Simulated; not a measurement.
# The potential step between two gates: 1T-BiTeI bilayer, AA

Two oppositely charged gates put a neutral stack in a displacement field D. The voltage between them is D/ε₀ times an electrical distance, shorter than the real one because the stack screens.

Set-up. Plane waves with PAW datasets (the program's set soft_2), PBE-D3(BJ); isolated slab, charged sheets 6 Å from the outer atoms behind model barriers, atoms held. Voltages count from the uncharged case.

| run | D/ε₀ (V/nm) | step in an electron's potential, upper less lower gate (eV) |
| --- | --- | --- |
| run 1 | 0.000 | 0.000 |
| run 2 | 0.543 | 0.568 |
| run 3 | 1.086 | 1.137 |
| run 4 | 2.171 | 2.274 |
| run 5 | 4.343 | ? |

Q: Estimate the withheld value from the rows shown.

A least-squares line through the 4 rows shown has slope 1.0475 and intercept −0.0004; no row lies more than 0.001 eV off it. The size of the slope, 1.048 nm, is the electrical distance; the sheets are 2.269 nm apart, and screening reaches beyond the outer atoms. At 4.343 it gives 1.0475 × 4.343 + (−0.0004) = 4.549 eV, beyond the rows fitted. Rounding and scatter of the rows alone allow about ±0.003 eV there.

The run itself gives 4.551 eV: a miss of +0.002 eV, or 0.0 % of the value. Screening stays linear to within 1 % over this range.

Caveats: The gates are model sheets, not atoms. Spin-orbit coupling is left out, which changes the bands of elements this heavy.

Measured cost of this study's runs, whether or not they are used above (PBE-D3(BJ), BiTeI, 6 atoms, cutoff 420 eV), all on 4 threads of Arm Neoverse V1, shared host:

| run | k-mesh | runs | wall time |
| --- | --- | --- | --- |
| cell relaxation | 12×12×1 | 1 | 3.4 min |
| SCF, bands and DOS | 18×18×1 | 3 | 2.4 to 2.7 min each |
| SCF and bands | 18×18×1 | 2 | 2.5 to 2.6 min each |
